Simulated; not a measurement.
# Electron–phonon scattering in LaCoSi (P4/nmm), part 2 of 4

The plan: relax LaCoSi (P4/nmm), check its phonons, and, if the lattice is stable, compute its Eliashberg function and ρ(T).

DFT PBEsol, scalar-relativistic, plane waves, PAW; PAW set soft_1.

So far. Step 2 (Relaxing cell and atoms): The largest force is now 3.1e-4 eV/Å and the largest stress component 0.0095 GPa. Step 3 (Relaxing tightly for phonons): The largest force is now 9.9e-5 eV/Å and the largest stress component 0.0013 GPa, small enough for phonons. The relaxed cell has a = 3.986, c = 7.207 Å (conventional setting).

## 4. Phonons by linear response: q 2×2×1, k 4×4×2

Couplings are defined for a stable lattice alone, so phonons come first.

The input, input.yaml:

```yaml
crystal:
  lattice:
    - [3.9858771026, 0.0, 0.0]
    - [0.0, 3.9858771026, 0.0]
    - [0.0, 0.0, 7.2068415214]
  atoms:
    - { symbol: La, position: [0.0, 0.5, 0.3143551359] }
    - { symbol: La, position: [0.5, 0.0, 0.6856448641] }
    - { symbol: Co, position: [0.0, 0.0, 0.0], spin: 0.36 }
    - { symbol: Co, position: [0.5, 0.5, 0.0], spin: 0.36 }
    - { symbol: Si, position: [0.0, 0.5, 0.8397099113] }
    - { symbol: Si, position: [0.5, 0.0, 0.1602900887] }
kpoints:
  mp_grid: { grid: [4, 4, 2] }
hamiltonian:
  xc: pbesol
  pseudopotentials: { kind: paw, paw: { folder: soft_1 }, xc_functional: pbe }
scf:
  occupations: { method: gaussian, width: 0.15 }
output:
  eigenvalues: true
  populations: true
magnetization:
  spin_polarized: true
phonons:
  method: dfpt
  qmesh: [2, 2, 1]
  temperatures: { t_max: 1000, t_step: 50 }
  qpath:
    path:
      - [[0.0, 0.0, 0.0], [0.0, 0.5, 0.0], [0.5, 0.5, 0.0], [0.0, 0.0, 0.0], [0.0, 0.0, 0.5], [0.0, 0.5, 0.5], [0.5, 0.5, 0.5], [0.0, 0.0, 0.5]]
      - [[0.0, 0.5, 0.0], [0.0, 0.5, 0.5]]
      - [[0.5, 0.5, 0.0], [0.5, 0.5, 0.5]]
    npoints: 10
```

On the command line:

```console
$ dft run input.yaml --threads 8 --pin off --max-ram 20480MiB --backend cpu --events-out ev --progress --plain --runs-dir out
```

Numbers of over 12 decimals in the logs are rounded to 6 here.

The program printed:

```text
[...]
Crystal: 6 atoms, lattice volume = 114.497 Å³
Basis set: ecut = 420 eV, 2217 PW (Γ), exchange–correlation on 60×60×100 points (8 copies of the dense FFT grid, shifted against one another)
Bands: 39, of which v1, the nominal top of the filled ones, is band 32 counted from 1 (31 counted from 0)
Symmetry: 16 space group operations
[...]
k-points: 12 of 32
[...]
Starting moments: Σ|m| = 0.72 μB on 2 of 6 sites
[...]
SCF 1 converged in 15 iterations: F = -23756.200834 eV  dr2 = 2.75e-9
[...]
a single point of the input's cell can leave the moments in the input for a lower state (scf.lower_state_search): this run first made a single point of its cell. This run's own SCFs start from the density of the state that the single point found, with the moments in the input. The single point stayed on the moments in the input.
[...]
Stability of the state it starts from, as read at its close in the collinear treatment: not read negative (Ritz values of 1 − χ₀K, real part plus size of imaginary part, from 0.40 to 0.44, by its mixing steps under the symmetry group of the SCF that read it); its run was given moments
[...]
SCF iter   1: F=—  HF=-23756.200830 eV  |F-HF|=—  |Δ(HF+E_count)|=         —  Δρ=1.08e-6 (↑1.08e-6 ↓5.99e-7)  dr2=3.82e-9  dr2_m=2.63e-10  M=0.421 μB ∫|m|=0.597 μB  β_m=0.65  ethr=3.22e-6  ⟨swp⟩=3.3  Hψ=6659  notcnv=0
eigensolver tolerance schedule: the retry pair's looser diagonalisation over-reported the residual by 538511.34 of it (diagonalisation noise at an unbounded share of the residual, at the tolerance the schedule requests for it); recorded, not acted on — ethr = c·dr2/N_el stays at c = 1.0e-1
[...]
SCF iter   2: F=—  HF=-23756.200834 eV  |F-HF|=—  |Δ(HF+E_count)|=   4.10e-6  Δρ=1.31e-6 (↑1.31e-6 ↓7.77e-7)  dr2=4.14e-9  dr2_m=8.87e-11  M=0.421 μB ∫|m|=0.597 μB  β_m=0.30  ethr=5.97e-12  ⟨swp⟩=4.2  Hψ=3081  notcnv=0
[...]
SCF iter   7: F=-23756.200834 eV  HF=-23756.200834 eV  |F-HF|=1.46e-11  |Δ(HF+E_count)|=  7.28e-12  Δρ=2.23e-8 (↑1.68e-8 ↓2.23e-8)  dr2=1.66e-12  dr2_m=5.18e-14  M=0.421 μB ∫|m|=0.597 μB  ethr=1.00e-12  ⟨swp⟩=6.9  Hψ=4446  notcnv=0
SCF 2 converged in 7 iterations: F = -23756.200834 eV  dr2 = 1.66e-12
phonons: the bands overlap, so this run is a metal and interpolates without the dipole-dipole term. If the crystal is really an insulator or semiconductor, its LO-TO splitting is missing
NSCF: frozen V_eff on 12 k-points
WARN: eigensolver did not converge (σ=↑ k=1): 1 band(s) unlocked after 2 eigensolves, warm-restarted (20 sweeps on the last) at ethr=2.10e-12 eV (storage-precision floor; scheduled 1.00e-12 eV) (lowest unlocked band 38, counted from 0; max residual 9.82e-6 eV among the unlocked bands, 9.82e-6 eV over every band; other slots of this pass that fall short are told together in one closing line; warning suppressed until the next SCF loop or pass starts)
WARN: eigensolver did not converge in 3 slots of this pass, the one above among them; of largest residual over every band (σ=↑ k=7): 1 band(s) unlocked (lowest unlocked band 38, counted from 0; max residual 6.72e-5 eV among the unlocked bands, 6.72e-5 eV over every band); of lowest unlocked band (σ=↑ k=1): band 38
[...]
DFPT response loops at q = (0, 0, 0) (fractional): preconditioner auto → Kerker (q_TF=auto, 2.476 Å⁻¹) (partly filled bands, converged f_vac=0.000); β = 1.00, the filter's whole step (`scf.mixing.beta` (0.30) is not read by the response loops under this deck's `scf.mixing.preconditioner`; to damp them name `kerker` or `kerker_dos`, under which they read `scf.mixing.beta`, and type it under 1.00, their step now; both keys bind the ground state too); Anderson in place of MSR1
[...]
SCF converged after 7 iterations
Magnetization: 0.4207 μB (32.2103 up, 31.7897 down)
Absolute magnetization: 0.5976 μB (∫|ρ↑−ρ↓|, with the PAW one-centre terms)
[...]
Per-site moments (μB) at R_I (Å): [(-0.00853917, 1.244652), (-0.00853917, 1.244652), (0.251358, 0.950207), (0.251358, 0.950207), (-0.00610717, 0.950207), (-0.00610717, 0.950207)]
Free energy (F): -23756.200834 eV
[...]
Internal energy: -23756.155243 eV  (E = F + TS)
E sigma→0 (E₀):  -23756.178038 eV
Entropy (-TS):   -0.045591 eV (-7.599 meV/atom)
Fermi energy:    13.063624 eV
[...]
--- Band table (eV; the first three rows and the last of 24) ---
  k-point 0 ↑: bands = [... 28 lower, 12.1038, 12.2740, 12.4956, 12.9275, 13.0719, 13.1388, 14.4439, 14.7992, ... 3 higher]
  k-point 1 ↑: bands = [... 28 lower, 12.1102, 12.2188, 12.2188, 12.4956, 13.7978, 14.0158, 14.8724, 14.8724, ... 3 higher]
  k-point 2 ↑: bands = [... 28 lower, 11.7070, 12.1948, 12.6424, 12.7588, 13.2449, 13.6858, 14.0977, 14.4931, ... 3 higher]
  k-point 11 ↓: bands = [... 28 lower, 11.8346, 11.8346, 12.0016, 12.0016, 13.3887, 13.3887, 14.3133, 14.3133, ... 3 higher]
--- Phonons (Γ-DFPT): 6 representative perturbations + reference (Σ response iterations 42) ---
  ASR residual: 1.976e-5 → 0.000e0 eV/Å²; symmetrization residual: 6.606e-7 eV/Å²
  ASR residual per site (eV/Å²): 1.66e-5 1.66e-5 1.98e-5 1.98e-5 4.58e-6 4.58e-6
  Γ frequencies (cm⁻¹): 0.00 0.00 0.00 101.44 101.44 113.23 153.25 161.80 161.80 194.56 204.79 204.79 310.59 349.65 354.02 354.02 363.63 363.63
--- Phonons (arbitrary-q DFPT): 3 irreducible q on the 2×2×1 mesh ---
  q = [0.0000, 0.0000, 0.0000] (star 1, of the zone-centre solve; hermiticity 1.19e-7, symmetrization 3.14e-12): -0.00 -0.00 0.00 101.44 101.44 113.23 153.25 161.80 161.80 194.56 204.79 204.79 310.59 349.65 354.02 354.02 363.63 363.63
  q = [0.0000, -0.5000, 0.0000] (star 2, 9 solved perturbations in 162 linear systems a pass and spin channel, the states on 18 of 32 k-point pairs; hermiticity 9.27e-8, symmetrization 1.81e-13): 87.06 87.06 110.08 110.08 112.45 112.45 161.53 161.53 167.55 167.55 204.13 204.13 321.78 321.78 352.08 352.08 357.34 357.34
[...]
sum rule: each row above includes the acoustic sum rule's correction from the zone centre's row sums; it moved no ω² by more than (0.30 cm⁻¹)²
  mesh force constants: q→R imaginary residual 1.11e-17; ASR residual 1.976e-5 → 0.000e0 eV/Å²; symmetrization residual 3.553e-15 eV/Å²
  interpolated dispersion: 93 rows × 18 modes
  density of states and harmonic sums: on the 16×16×9 q-mesh, interpolated from the force constants of a 2×2×1 supercell (no non-analytic term)
  largest difference from the sums on the solved wave vectors: F 1.77e-1 eV, S 2.42e-4 and C_V 6.45e-5 eV/K
  zero-point energy: 0.230221 eV/cell   skipped modes (ω ≤ 0): 3   left out of the sums: 7.23e-5 of the cell's modes: C_V's classical limit lies that fraction below 3 k_B per atom; for a crystal, a wire or a layer, F and S can be off by more, and a phonons.interpolated_qmesh denser along its periods is the remedy for the sampling
--- Löwdin populations: 6 sites ---
  site symbol       q [e]    m [muB]
     0     La     11.0764    -0.0211
     1     La     11.0764    -0.0211
     2     Co     16.4290     0.2525
     3     Co     16.4290     0.2525
     4     Si      4.2569    -0.0129
     5     Si      4.2569    -0.0129
  spilling = 0.007428 (of n_electrons = 64.000000)
```

Run time: 51 s. Hardware: 8 threads of INTEL XEON PLATINUM 8581C at 2.30GHz (Emerald Rapids), shared host; peak memory 2.2 GiB; 5.3 min of CPU time.

Reading the cycles: dr2 is the Hartree energy of the density residual (eV), the measure of convergence; HF is the Harris–Foulkes estimate of the energy, which meets the free energy F at convergence.

Numbers from this step:

```
magnetization                                                                  : 0.4207 μB
absolute magnetization                                                         : 0.5976 μB
site moments                                                                   : -0.008539, -0.008539, 0.2514, 0.2514, -0.006107, -0.006107 μB
zero point energy                                                              : 0.2302 eV/cell
share of imaginary modes in the plain interpolation between solved wavevectors : 0
highest frequency, solved or plainly interpolated                              : 363.6 cm⁻¹
Debye temperature (second moment)                                              : 431 K
```

Solved on the 2×2×1 mesh alone; all other wavevectors are interpolated, and an axis with one point has no dispersion of its own. Phonon branches along the path, in cm⁻¹:

```tsv
point	branch 1	branch 2	branch 3	branch 4	branch 15	branch 16	branch 17	branch 18
Γ	0	0	0	101	354	354	364	364
halfway	62	69	87	95	353	355	359	362
X	87	87	110	110	352	352	357	357
halfway	87	87	102	102	351	351	357	357
M	92	92	93	93	348	348	354	354
halfway	78	83	88	98	354	355	357	360
Γ	0	0	0	101	354	354	364	364
halfway	19	19	29	98	354	354	364	364
Z	28	28	44	95	354	354	364	364
halfway	55	68	73	106	353	355	360	361
R	93	93	103	103	352	352	357	357
halfway	92	92	102	102	351	351	357	357
A	93	93	102	102	348	348	354	354
halfway	76	81	86	102	354	355	357	360
Z	28	28	44	95	354	354	364	364
jump to X	87	87	110	110	352	352	357	357
halfway	89	89	107	107	352	352	357	357
R	93	93	103	103	352	352	357	357
jump to M	92	92	93	93	348	348	354	354
halfway	93	93	95	95	348	348	354	354
A	93	93	102	102	348	348	354	354
```

Among the solved wavevectors the lowest mode, translations apart, is 87.1 cm⁻¹, so these are real on this k mesh.

## 5. Electron–phonon run: q 2×2×1, k 4×4×2, scattering 8×8×8

The cheapest meshes give a first estimate and the cost of a run.

input.yaml: that of step 4 with these lines changed.

```diff
@@ -34 +34,5 @@
     npoints: 10
+  electrical_resistivity:
+    mesh: [8, 8, 8]
+    temperatures: [20.0, 50.0, 80.0, 100.0, 150.0, 200.0, 273.0, 300.0, 400.0, 500.0, 600.0, 800.0]
+  electron_occupations: "off"
```

The program printed:

```text
[...]
Crystal: 6 atoms, lattice volume = 114.497 Å³
Basis set: ecut = 420 eV, 2217 PW (Γ), exchange–correlation on 60×60×100 points (8 copies of the dense FFT grid, shifted against one another)
Bands: 39, of which v1, the nominal top of the filled ones, is band 32 counted from 1 (31 counted from 0)
Symmetry: 16 space group operations
[...]
k-points: 12 of 32
[...]
Starting moments: Σ|m| = 0.72 μB on 2 of 6 sites
[...]
SCF 1 converged in 15 iterations: F = -23756.200834 eV  dr2 = 2.75e-9
[...]
SCF iter   7: F=-23756.200834 eV  HF=-23756.200834 eV  |F-HF|=1.46e-11  |Δ(HF+E_count)|=  7.28e-12  Δρ=2.23e-8 (↑1.68e-8 ↓2.23e-8)  dr2=1.66e-12  dr2_m=5.18e-14  M=0.421 μB ∫|m|=0.597 μB  ethr=1.00e-12  ⟨swp⟩=6.9  Hψ=4446  notcnv=0
SCF 2 converged in 7 iterations: F = -23756.200834 eV  dr2 = 1.66e-12
[...]
SCF iter   7: F=-23756.200834 eV  HF=-23756.200834 eV  |F-HF|=2.18e-11  |Δ(HF+E_count)|=  7.28e-12  Δρ=2.21e-8 (↑1.69e-8 ↓2.21e-8)  dr2=1.64e-12  dr2_m=4.84e-14  M=0.421 μB ∫|m|=0.597 μB  ethr=1.00e-12  ⟨swp⟩=2.2  Hψ=2386  notcnv=0
SCF 3 converged in 7 iterations: F = -23756.200834 eV  dr2 = 1.64e-12
[...]
SCF converged after 7 iterations
Magnetization: 0.4207 μB (32.2103 up, 31.7897 down)
Absolute magnetization: 0.5976 μB (∫|ρ↑−ρ↓|, with the PAW one-centre terms)
[...]
Per-site moments (μB) at R_I (Å): [(-0.00853917, 1.244652), (-0.00853917, 1.244652), (0.251358, 0.950207), (0.251358, 0.950207), (-0.00610717, 0.950207), (-0.00610717, 0.950207)]
Free energy (F): -23756.200834 eV
[...]
Internal energy: -23756.155243 eV  (E = F + TS)
E sigma→0 (E₀):  -23756.178038 eV
Entropy (-TS):   -0.045591 eV (-7.599 meV/atom)
Fermi energy:    13.063624 eV
[...]
--- Band table (eV; the first three rows and the last of 24) ---
  k-point 0 ↑: bands = [... 28 lower, 12.1038, 12.2740, 12.4956, 12.9275, 13.0719, 13.1388, 14.4439, 14.7992, ... 3 higher]
  k-point 1 ↑: bands = [... 28 lower, 12.1102, 12.2188, 12.2188, 12.4956, 13.7978, 14.0158, 14.8724, 14.8724, ... 3 higher]
  k-point 2 ↑: bands = [... 28 lower, 11.7070, 12.1948, 12.6424, 12.7588, 13.2449, 13.6858, 14.0977, 14.4931, ... 3 higher]
  k-point 11 ↓: bands = [... 28 lower, 11.8346, 11.8346, 12.0016, 12.0016, 13.3887, 13.3887, 14.3133, 14.3133, ... 3 higher]
[...]
ASR residual: 2.159e-5 → 0.000e0 eV/Å²; symmetrization residual: 2.718e-8 eV/Å²
  ASR residual per site (eV/Å²): 2.16e-5 2.16e-5 1.99e-5 1.99e-5 4.50e-6 4.50e-6
[...]
--- Phonons (arbitrary-q DFPT): 3 irreducible q on the 2×2×1 mesh ---
[...]
interpolated dispersion: 93 rows × 18 modes
[...]
--- Electrical resistivity: potentials and phonons of a 2×2×1 supercell ---
  scattering by harmonic phonons alone, with no dipole-dipole term; scattering by other electrons, impurities, surfaces and spin disorder is left out, and so is spin–orbit coupling
  the resistivity is that of a variational response, whose dependence on the energy is improved iteratively
  at the Fermi level of each mesh (of a tensor a third of its trace):
           mesh   spin    states/(eV spin)  plasma energy (eV)         λ      λ_tr    ħω_log (meV)
          8×8×8     up              2.0527              2.1028    0.4421    0.4632          18.034
          8×8×8   down              0.7905              1.6643    0.1153    0.1370          15.291
          4×4×4     up              1.6847              1.8394    0.2896    0.2923          18.124
          4×4×4   down              0.8792              1.6472    0.1509    0.1727          15.092
  resistivity on the deck's mesh, µΩ·cm:
     T (K)       trace/3  mesh converged            xx            yy            zz    lowest order   relaxation time
     20.00     7.0359e-2              no     6.1414e-2     6.1414e-2     8.8248e-2       1.6218e-1         8.7084e-2
     50.00      1.6733e0              no      1.4158e0      1.4158e0      2.1882e0        2.6064e0          1.6530e0
     80.00      4.7733e0              no      4.1221e0      4.1221e0      6.0755e0        6.6035e0          4.6232e0
    100.00      7.1885e0              no      6.2618e0      6.2618e0      9.0420e0        9.5911e0          6.9457e0
    150.00      1.3639e1              no      1.1972e1      1.1972e1      1.6973e1        1.7429e1          1.3193e1
    200.00      2.0203e1              no      1.7777e1      1.7777e1      2.5055e1        2.5380e1          1.9574e1
    273.00      2.9778e1              no      2.6253e1      2.6253e1      3.6827e1        3.6999e1          2.8869e1
    300.00      3.3315e1              no      2.9390e1      2.9390e1      4.1165e1        4.1302e1          3.2299e1
    400.00      4.6520e1              no      4.1126e1      4.1126e1      5.7308e1        5.7363e1          4.5082e1
    500.00      5.9955e1              no      5.3127e1      5.3127e1      7.3612e1        7.3772e1          5.8075e1
    600.00      7.3704e1              no      6.5484e1      6.5484e1      9.0146e1        9.0735e1          7.1376e1
    800.00      1.0191e2              no      9.1107e1      9.1107e1      1.2351e2        1.2651e2          9.8700e1
  mean free path at 20 K (of a tensor a third of its trace): 8730 nm by what each carries, 3893 by the Fermi surface alone
  Hall coefficient in a weak field at 20 K (a third of the trace): 2.043e-9 m³/C (how far it moves between the two finest meshes is not known); by each state's relaxation time: 1.869e-9 m³/C; by a constant relaxation time: 5.816e-10 m³/C
[...]
the resistivity times a path that all electrons share, by the Fermi surface of the deck's mesh alone (a third of the trace): 2.803e-15 Ω·m²
  not converged in the mesh (λ; λ_tr; the resistivity at 20 K by 204.68 %; the resistivity at 50 K by 64.36 %; the resistivity at 80 K by 55.11 %; the resistivity at 100 K by 53.85 %; the resistivity at 150 K by 52.23 %; the resistivity at 200 K by 50.08 %; the resistivity at 273 K by 48.77 %; the resistivity at 300 K by 47.81 %; the resistivity at 400 K by 45.60 %; the resistivity at 500 K by 43.42 %; the resistivit [...]
  vibrations of 4 cells: unjudged by the run; compare a larger repeat
  the changes of the potential over all sites missed a rigid shift's by 0.00 % (the site terms' by 0.00 %)
  between the force constants' wavevectors the phonons are obtained by Fourier interpolation alone: phonons.electron_occupations is off
--- Löwdin populations: 6 sites ---
  site symbol       q [e]    m [muB]
     0     La     11.0764    -0.0211
     1     La     11.0764    -0.0211
     2     Co     16.4290     0.2525
     3     Co     16.4290     0.2525
     4     Si      4.2569    -0.0129
     5     Si      4.2569    -0.0129
  spilling = 0.007428 (of n_electrons = 64.000000)
```

Wall time 1.9 min (8 threads); peak memory 2.4 GiB; 13 min of CPU time.

Numbers from this step:

| Quantity | Value |
| --- | --- |
| resistivity at 300 K | 33.31 μΩ cm, mean of the axes |
| resistivity times mean free path | 21.7, 21.7, 40.68 × 10⁻¹⁶ Ω m² (xx, yy, zz) |
| coupling constant λ, spin up | 0.4421 |
| coupling constant λ, spin down | 0.1153 |
| log mean phonon energy ħω_log, spin up | 18.03 meV |
| log mean phonon energy ħω_log, spin down | 15.29 meV |
| density of states at the Fermi level, spin up | 2.053 states/eV a spin and cell |
| density of states at the Fermi level, spin down | 0.7905 states/eV a spin and cell |
| transport coupling constant λ_tr, spin up | 0.527, 0.527, 0.3356 (xx, yy, zz) |
| transport coupling constant λ_tr, spin down | 0.1183, 0.1183, 0.1745 (xx, yy, zz) |
| Drude plasma energy, spin up | 2.308, 2.308, 1.616 eV (xx, yy, zz) |
| Drude plasma energy, spin down | 1.576, 1.576, 1.828 eV (xx, yy, zz) |

Some points of the scattering mesh along the symmetry lines, up to three branches each (those of largest λ), at most 39 rows; the frequencies are those of the scattering step, which can differ from the solved and plainly interpolated ones; single rows converge slowly. Mode couplings:

```tsv
q1	q2	q3	branch	ħω (meV)	λ_q	half width (meV)
0.5	0.5	0	3	11.48	0.0297	0.0174
0.5	0.5	0	7	17.48	0.0319	0.0435
0.5	0.5	0	8	17.48	0.0319	0.0435
0	0	0.375	6	12.45	0.0789	0.0547
0	0	0.375	11	25.38	0.0286	0.0823
0	0	0.375	13	38.51	0.283	1.87
0.375	0.5	0.5	1	11.33	0.0146	0.00839
0.375	0.5	0.5	7	17.48	0.0391	0.0533
0.375	0.5	0.5	8	17.48	0.0391	0.0533
0	0.5	0.125	1	10.87	0.0192	0.0101
0	0.5	0.125	11	25.31	0.0414	0.118
0	0.5	0.125	12	25.31	0.0414	0.118
0.5	0.5	0.5	7	17.68	0.0387	0.0541
0.5	0.5	0.5	8	17.68	0.0387	0.0541
0.5	0.5	0.5	15	43.14	0.0218	0.181
```

Some states were left unconverged by the eigensolver. By its own test the run is not converged in the mesh. λ = 0.351 and 33.3 μΩ cm at 300 K. The run's own test puts 48 % between its two finest meshes on the component of the resistivity at 300 K that moves most, so it is not converged. By the run's own test λ of one spin channel moves by 34 % between its two finest scattering meshes.

[end of part 2 of 4]

[Logs are printed without paths, hosts, clocks, repeated set-up lines and the standing remarks that a program may print on its own settings, such as how far it seeks lower states.]

[Hosts, paths, dates, database ids (printed as entryN), source tags and the programs' standing remarks are cut or masked in the printed files.]
